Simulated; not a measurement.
# Quasiparticle gap of AlGaP2 (zincblende [001] superlattice)

How far does one-shot GW move the LDA gap of AlGaP2 (zincblende [001] superlattice)?

Method: LDA, then G0W0 on it, plane waves, PAW.

### 1. The structure

The cell holds 12 atoms: 3 Ga, 6 P and 3 Al. Its edges and angles: a = 3.830 Å, b = 3.830 Å, c = 16.219 Å, α = 90.0°, β = 90.0°, γ = 90.0°. It derives from GaP. Regions: GaP, 6 atoms (3 Ga and 3 P); AlP, 6 atoms (3 Al and 3 P). The structure's axis is c.

The structure was relaxed with LDA. The runs that relaxed it are not among those shown. The default PAW set here is soft_2. Its files were made with PBE.

### 2. The LDA band structure

Levels along a band path and on the mesh show where this functional puts the band edges.

This step: DFT, LDA, plane waves, PAW.

The input, input.yaml:

```yaml
crystal:
  lattice:
    - [3.8303724008, 0.0, 0.0]
    - [0.0, 3.8303724008, 0.0]
    - [0.0, 0.0, 16.2185947148]
  atoms:
    - { symbol: Ga, position: [0.0, 0.0, 0.042932529] }
    - { symbol: P, position: [0.5, 0.0, 0.1256594997] }
    - { symbol: Ga, position: [0.5, 0.5, 0.2083142228] }
    - { symbol: P, position: [0.0, 0.5, 0.2909689459] }
    - { symbol: Ga, position: [0.0, 0.0, 0.3736959166] }
    - { symbol: P, position: [0.5, 0.0, 0.4567228948] }
    - { symbol: Al, position: [0.5, 0.5, 0.5403833102] }
    - { symbol: P, position: [0.0, 0.5, 0.6243133087] }
    - { symbol: Al, position: [0.0, 0.0, 0.7083142228] }
    - { symbol: P, position: [0.5, 0.0, 0.7923151369] }
    - { symbol: Al, position: [0.5, 0.5, 0.8762451354] }
    - { symbol: P, position: [0.0, 0.5, 0.9599055508] }
kpoints:
  mp_grid: { grid: [6, 6, 2] }
  band_path:
    path:
      - [[0.0, 0.0, 0.0], [0.0, 0.5, 0.0], [0.5, 0.5, 0.0], [0.0, 0.0, 0.0], [0.0, 0.0, 0.5], [0.0, 0.5, 0.5], [0.5, 0.5, 0.5], [0.0, 0.0, 0.5]]
      - [[0.0, 0.5, 0.0], [0.0, 0.5, 0.5]]
      - [[0.5, 0.5, 0.0], [0.5, 0.5, 0.5]]
    npoints: 10
hamiltonian:
  xc: lda
scf:
  occupations: { method: fermi_dirac, width: 0.02 }
  n_extra_bands: 8
output:
  eigenvalues: true
  write_density: true
  write_potential: true
  elf: true
  volumetric_format: npy
```

Command:

```console
dft run input.yaml --threads 3 --pin off --max-ram 92160MiB --backend cuda --events-out ev --progress --plain --runs-dir out --devices 1 --max-vram 13GiB  # rebuilt from the run's record
```

Numbers of over 12 decimals in the logs are rounded to 6 here.

What it wrote:

```text
scf.n_extra_bands = 8 over 39 filled bands (N_el = 78.0): the run solves 47 bands
GPUs: using 1 of 1 available (devices: 1).
Engine: dft, x86_64-unknown-linux-gnu
Pseudopotentials: kind: paw
Pseudopotential: Ga, paw, valence charge 13, recommended cutoff 420 eV (normal), Ga.paw
Pseudopotential: P, paw, valence charge 5, recommended cutoff 420 eV (normal), P.paw
Pseudopotential: Al, paw, valence charge 3, recommended cutoff 420 eV (normal), Al.paw
Functional definition: SPW92
  exchange = slater_x
  correlation = pw_c
device memory: the entry about to start is reckoned to put 3.1 GiB on a device that reports 36.8 GiB free (of which the cap on the GPU budget leaves the run 13.0 GiB)
GPU FFT provider: cuFFT
GPU libraries: cuBLAS 13.8.2, cuFFT 12.4.0, cuSOLVER 12.3.4
Crystal: 12 atoms, lattice volume = 237.955 Å³
Basis set: ecut = 420 eV, 4647 PW (Γ)
Bands: 47, of which v1, the nominal top of the filled ones, is band 39 counted from 1 (38 counted from 0)
Symmetry: 8 space group operations
Space group: P-4m2 (ITA 115), of the structure as read, at distance tolerance 6.2e-5 Å
k-points: 20 of 72
Non-local potential: Ga, projectors of the file, l = 0: 2, l = 1: 2, l = 2: 3, l = 3: 1
Non-local potential: P, projectors of the file, l = 0: 2, l = 1: 2, l = 2: 2
Non-local potential: Al, projectors of the file, l = 0: 2, l = 1: 2, l = 2: 1
PAW form: soft (Blöchl's): semilocal exchange-correlation on the pseudo side does not see the compensation charge
PAW frozen core: Ga, regenerated for the run's functional, and the local potential with it (the file was generated under x = pbe(κ = 0.804, μ = 0.219515), c = pbe(β = 0.066725))
PAW frozen core: P, regenerated for the run's functional, and the local potential with it (the file was generated under x = pbe(κ = 0.804, μ = 0.219515), c = pbe(β = 0.066725))
PAW frozen core: Al, regenerated for the run's functional, and the local potential with it (the file was generated under x = pbe(κ = 0.804, μ = 0.219515), c = pbe(β = 0.066725))
PAW one-centre angular grid: Ga, 590 points (default); XC on 64 Gauss nodes
PAW one-centre angular grid: P, 110 points (default); XC on 64 Gauss nodes
PAW one-centre angular grid: Al, 110 points (default); XC on 64 Gauss nodes
Initial density: superposition of atomic densities (neutral atoms: chi_scale 0, normalization atom), corrected by the library's trained network
Initial wavefunctions: pseudopotential atomic-orbital guess
GPU buffer pool allocated for 87480 grid points (all kernels)
GPU transforms: local potential and band sums: pruned to the plane-wave sphere, on 25×25×120
Functional: x = slater, c = lda
SCF iter   1: F=—  HF=-17021.406685 eV  |F-HF|=—  |Δ(HF+E_count)|=         —  Δρ=5.65e-3  dr2=7.82e-2  ethr=1.77e-3  ⟨swp⟩=10.7  Hψ=4697  notcnv=0
preconditioner: auto → Resta (q_TF=auto, 2.265 Å⁻¹)  ε∞=4.2  [insulator: Δε(μ)=1.309 eV  Ē_g=11.804 eV  σ=0.020 eV  W_gap=1.00  n_scr=46 (ndim 8)  ℏωp=21.3 eV  f_vac=0.000  D(μ)=0.00/eV (n_scr^D=0)  ε∞_Penn≈4.2]
SCF iter   2: F=—  HF=-17021.388237 eV  |F-HF|=—  |Δ(HF+E_count)|=   1.84e-2  Δρ=2.84e-3  dr2=1.63e-2  ethr=1.00e-4  ⟨swp⟩=2.8  Hψ=1514  notcnv=0  defer=80
SCF iter   3: F=—  HF=-17021.384668 eV  |F-HF|=—  |Δ(HF+E_count)|=   3.57e-3  Δρ=5.94e-4  dr2=1.73e-3  ethr=2.09e-5  ⟨swp⟩=2.8  Hψ=1412  notcnv=0  defer=80
SCF iter   4: F=—  HF=-17021.384487 eV  |F-HF|=—  |Δ(HF+E_count)|=   1.82e-4  Δρ=2.08e-4  dr2=1.33e-4  ethr=2.22e-6  ⟨swp⟩=3.2  Hψ=1893  notcnv=0  defer=80
SCF iter   5: F=—  HF=-17021.384431 eV  |F-HF|=—  |Δ(HF+E_count)|=   5.56e-5  Δρ=6.01e-5  dr2=1.15e-5  ethr=1.71e-7  ⟨swp⟩=2.4  Hψ=1640  notcnv=0  defer=80
SCF iter   6: F=—  HF=-17021.384497 eV  |F-HF|=—  |Δ(HF+E_count)|=   6.64e-5  Δρ=3.53e-5  dr2=2.78e-6  ethr=1.47e-8  ⟨swp⟩=2.0  Hψ=1726  notcnv=0  defer=80
SCF iter   7: F=—  HF=-17021.384496 eV  |F-HF|=—  |Δ(HF+E_count)|=   9.59e-7  Δρ=1.45e-5  dr2=4.19e-7  ethr=3.57e-9  ⟨swp⟩=2.0  Hψ=1568  notcnv=0  defer=80
SCF iter   8: F=-17021.384496 eV  HF=-17021.384496 eV  |F-HF|=2.48e-8  |Δ(HF+E_count)|=   5.37e-8  Δρ=3.43e-6  dr2=3.14e-8  ethr=1.28e-10  ⟨swp⟩=11.6  Hψ=3723  notcnv=0
SCF 1 converged in 8 iterations: F = -17021.384496 eV  dr2 = 3.14e-8
  greatest PAW one-centre occupation: 0.994 electrons in one spin orbital (limit 2), on the Ga atom at site 0 (counted from 0), in its partial waves of l = 2
device memory: the entry about to start is reckoned to put 3.3 GiB on a device that reports 40.5 GiB free (of which the cap on the GPU budget leaves the run 13.0 GiB)
NSCF: frozen V_eff on 93 k-points
SCF converged after 8 iterations
Free energy (F): -17021.384496 eV
Harris-Foulkes:  -17021.384496 eV  (|F-HF|=2.48e-8)
Internal energy: -17021.384496 eV  (E = F + TS)
E sigma→0 (E₀):  -17021.384496 eV
Fermi energy:    6.807333 eV
--- Per-component energies (eV) ---
  E_band       = -190.254406
  E_kinetic    = 846.636142
  E_local      = -11135.880035  (includes V_loc(G=0)·N_el)
  E_nonlocal   = 1526.677637
  E_hartree    = 5254.567953
  E_xc         = -694.607162
  E_vxc        = -632.890836  (∫ρ·V_xc dr)
  E_paw        = -10309.521548  (= ΣΔE_a)
  E_vpaw       = -1303.918746  (= ΣTr[D̂ρ^β])
  E_aug_tail   = -0.000350  (compensation charges beyond the density's cutoff)
  E_ewald      = -2515.313832
  E_core_change = 6.056698  (= ΣΔE_core)
  E_smearing   = -0.000000  (= −TS)
  E_closure    = 0.000000  (closes the sum)
  Σ components = -17021.384496   (vs F -17021.384496, Δ=0.00e0)
--- Band table (eV; the first three rows and the last of 20) ---
  k-point 0: bands = [... 35 lower, 5.2025, 6.1315, 6.1410, 6.1410, 7.4815, 7.8402, 7.9693, 8.1522, ... 4 higher]
  k-point 1: bands = [... 35 lower, 5.6723, 5.6723, 5.9711, 5.9711, 7.4652, 7.7826, 8.1912, 8.2433, ... 4 higher]
  k-point 2: bands = [... 35 lower, 5.3086, 5.4299, 5.6155, 6.0540, 7.9391, 8.5193, 8.5281, 9.0115, ... 4 higher]
  k-point 19: bands = [... 35 lower, 3.3749, 3.4233, 3.4406, 3.4406, 7.8906, 7.8906, 8.2601, 8.2601, ... 4 higher]
```

Run time: 8.3 s. Hardware: 1 × NVIDIA H100 80GB HBM3 (shared by 6 runs) with 3 threads of AMD EPYC 7R13 (Zen 3), shared host; peak memory 1 GiB; 11 s of CPU time.

The column dr2 measures how far the density is from self-consistency, as an energy; F and HF (Harris–Foulkes) agree once it is small.

This step gave:

| Quantity | Value |
| --- | --- |
| filled bands | 39 |
| gap | 1.324 eV |
| valence top at | Γ |
| conduction bottom at | Z |
| least direct gap | 1.341 eV |

Over mesh and path the gap is 1.324 eV, from k = Γ to k = (0.000, 0.000, 0.500). The least direct gap found is 1.341 eV, at k = Γ.

Electronic bands along the path, in eV, zero at the top of the highest nominally filled band:

```csv
point,band 36,band 37,band 38,band 39,band 40,band 41,band 42,band 43
Γ,-0.94,-0.01,0.00,0.00,1.34,1.70,1.83,2.01
halfway,-0.83,-0.68,-0.67,-0.22,2.10,2.47,2.56,2.68
X,-1.05,-1.04,-1.01,-1.01,2.31,2.53,2.62,2.97
halfway,-1.82,-1.82,-1.79,-1.79,2.51,2.65,2.71,2.79
M,-2.51,-2.50,-2.50,-2.48,1.36,1.36,1.80,2.12
halfway,-1.57,-1.57,-1.03,-1.01,2.35,3.28,3.36,3.63
Γ,-0.94,-0.01,0.00,0.00,1.34,1.70,1.83,2.01
halfway,-0.65,-0.21,-0.07,-0.07,1.33,1.67,1.88,2.14
Z,-0.47,-0.47,-0.17,-0.17,1.32,1.64,2.05,2.10
halfway,-0.81,-0.71,-0.52,-0.31,2.19,2.31,2.59,2.80
R,-1.00,-1.00,-0.99,-0.97,1.92,2.23,3.04,3.25
halfway,-2.03,-2.02,-1.80,-1.80,2.25,2.38,2.48,2.62
A,-2.77,-2.72,-2.70,-2.70,1.75,1.75,2.12,2.12
halfway,-1.37,-1.32,-1.09,-1.06,2.83,2.94,3.27,3.41
Z,-0.47,-0.47,-0.17,-0.17,1.32,1.64,2.05,2.10
jump to X,-1.05,-1.04,-1.01,-1.01,2.31,2.53,2.62,2.97
halfway,-1.05,-1.05,-1.01,-1.00,2.07,2.36,2.88,3.14
R,-1.00,-1.00,-0.99,-0.97,1.92,2.23,3.04,3.25
jump to M,-2.51,-2.50,-2.50,-2.48,1.36,1.36,1.80,2.12
halfway,-2.60,-2.56,-2.56,-2.55,1.50,1.50,1.96,2.26
A,-2.77,-2.72,-2.70,-2.70,1.75,1.75,2.12,2.12
```

Electrostatic potential energy in the ca plane at fractional y = 0.000, with atoms of Ga and P and Al within 0.2 Å of it. With pseudopotentials it is smooth inside the atoms' cores, unlike the true potential.

Ten even steps from '0' (-56 eV) to '9' (11 eV), each cell a mean:
```
65557999999999756568999999998678778999999998
76678999999999866678999999999866789999999999
98888778999999988887789999999988887789999999
99984116899999999862137999999999851148999999
99961003899999999840006999999999830017999999
99972004899999999850016999999999840027999999
99986447999999999875468999999999875468999999
87788889999999977788899999999877788899999999
65568999999999765568999999999767679999999998
56657999999999656668999999998678778999999998
```
Columns run along c (16.2 Å; values clipped at the 3rd and 97th percentile), rows up along a (3.8 Å). Atoms in or near the plane, at fractional coordinates: Ga at (0.04, 0.00), P at (0.13, 0.50), Ga at (0.37, 0.00), P at (0.46, 0.50), Al at (0.71, 0.00), P at (0.79, 0.50).

ELF in the ca plane at fractional y = 0.000, with atoms of Ga and P and Al within 0.2 Å of it. It is the smooth field of the valence electrons, not physical close to the nuclei.

Ten even steps from '0' (0.01) to '9' (0.93), each cell a mean:
```
10012321000012210023310000023100155310000122
22235763100012222246653100012213899752100012
22479976420001123589876410001137999876310001
13798437741000025897357630000137996367620000
03683006751000015771028741000036860038741000
13786116751000015883038741000037872048630000
13689867630000124799767520000137998677510001
22358875310001222368864200011226999864200012
21023542000012210124531000013200487531000022
10112210000012201012210000023101024200000122
```
Columns run along c (16.2 Å), rows up along a (3.8 Å). Atoms in or near the plane, at fractional coordinates: Ga at (0.04, 0.00), P at (0.13, 0.50), Ga at (0.37, 0.00), P at (0.46, 0.50), Al at (0.71, 0.00), P at (0.79, 0.50).

(Continued in part 2 of 2.)

[Paths, hosts, dates, memory and timing lines, banners, echoed tables and standing remarks are left out of the program output.]

[Logs are printed without paths, hosts, clocks, repeated set-up lines and the standing remarks that a program may print on its own settings, such as how far it seeks lower states.]

[Runs of the session that timed out or met a known fault of the program may be left out.]

[Cells called generated may have been cut or substituted from an entry of the Crystallography Open Database or the Materials Project.]

[Hosts, paths, dates, database ids (printed as entryN), source tags and the programs' standing remarks are cut or masked in the printed files.]

[Where an RPA ε∞ is given, it is that of the G0W0 mesh and is not shown converged in it. Names of k-points follow the symmetry that the program found, which can be lower than the space group named. Band edges on a path are those of the sampled points; other points can move an edge, and change direct to indirect where valleys lie close.]

[Hybrid gaps are those of their k-mesh and are not shown converged in it.]
